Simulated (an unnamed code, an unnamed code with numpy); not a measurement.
## GaSb: Seebeck coefficient, 300 K against p-type doping, fitted and tested on a withheld row

System: GaSb, 1 Ga and 1 Sb in the cell, space group F-43m. Cell as run: a = 4.337, b = 4.337, c = 4.337 Å, angles 60.0, 60.0, 60.0°, 2 atoms. From the study “Band extrema and thermoelectric coefficients of GaSb”.

Method: DFT r2SCAN, scalar-relativistic, plane waves, PAW; PAW set soft_1 (unnamed code). Settings shared by all rows: cutoff 500 eV. The valence top is 3-fold degenerate, so holes have several branches whose masses depend on direction. Spin–orbit coupling, left out here, would split a branch off, which lowers the hole density of states and the p-type Seebeck coefficient. At 300 K and 1e18 cm⁻³ the holes give a Lorenz number of 2.30e-8 V²/K², against 1.86e-8 for one parabolic band: non-parabolic or further bands raise it, and so does an edge that the interpolation resolves poorly, so the value is rough. Semilocal functionals usually give gaps that are too small, and light masses that are too light along with them. Spin–orbit coupling is left out, which can shift and split bands of the heavier elements.

Boltzmann transport in rigid bands with a constant relaxation time, without phonon drag. Mean of the diagonal.

Computed values, one withheld:

| p-type doping (cm⁻³) | Seebeck coefficient, 300 K (μV/K) |
| --- | --- |
| 1.000e17 | 691.6 |
| 1.000e18 | ? |
| 3.000e18 | 400.6 |
| 1.000e19 | 300.8 |
| 3.000e19 | 217.6 |
| 1.000e20 | 137.2 |
| 3.000e20 | 66.1 |
| 1.000e21 | 27.1 |

**Question.** Fit the rows given and predict the Seebeck coefficient, 300 K at p-type doping = 1.000e18 cm⁻³.

**Law.** For a non-degenerate semiconductor the Seebeck coefficient moves by (k/e) ln 10 = 198 μV/K for each decade of carriers, a straight line in log10 n. Only rows with |S| over 200 μV/K (a picked bound, near the onset of degeneracy) and past any maximum of |S| are used. In symbols, S = c0 + c1 log10 n, with Seebeck coefficient, 300 K in μV/K.

**Fit.** Least squares on 4 rows: the means are 18.4885 for log10 n and 402.65 for the value; the sums about the means are Sxx = 3.45453 and Sxy = -665.097. So c1 = Sxy/Sxx = -192.529 and c0 = 402.65 − c1 × 18.4885 = 3962.22.

| p-type doping (cm⁻³) | log10 n | computed | fit | computed − fit |
| --- | --- | --- | --- | --- |
| 1.000e17 | 17 | 691.6 | 689.23 | 2.37 |
| 3.000e18 | 18.477 | 400.6 | 404.86 | -4.26 |
| 1.000e19 | 19 | 300.8 | 304.17 | -3.37 |
| 3.000e19 | 19.477 | 217.6 | 212.33 | 5.27 |

The slope is -193 μV/K a decade, 97 % of the non-degenerate 198.

**Prediction.** At p-type doping = 1.000e18 cm⁻³, log10 n = 18, so the law predicts 496.70 μV/K. The computed value is 494.2 μV/K, 2.50 below the prediction (0.5 % of it). The row lies between fitted rows, so this is an interpolation. The miss is smaller than the rms residual of the fit, 3.97.

Measured cost of this study's runs, whether or not they are used above (unnamed code, r2SCAN, GaSb, 2 atoms, cutoff 500 eV), all on 4 threads of Intel Xeon at 2.50GHz (Skylake/Cascade Lake), shared host:

| run | k-mesh | dense mesh | runs | wall time |
| --- | --- | --- | --- | --- |
| SCF | 6×6×6 | – | 1 | 3.3 s |
| cell relaxation | 8×8×8 | – | 2 | 9.7 to 19 s each |
| SCF, dense-mesh levels and bands, from a saved state | 8×8×8 | 16×16×16 | 1 | 13 s |
| SCF and states at listed k-points, from a saved state | 8×8×8 | – | 3 | 5.2 to 18 s each |

Each time is that of one step. Some steps read the files of earlier runs, which need not all be listed here.

[Hosts, paths, dates, database ids (printed as entryN), source tags and the programs' standing remarks are cut or masked in the printed files.]
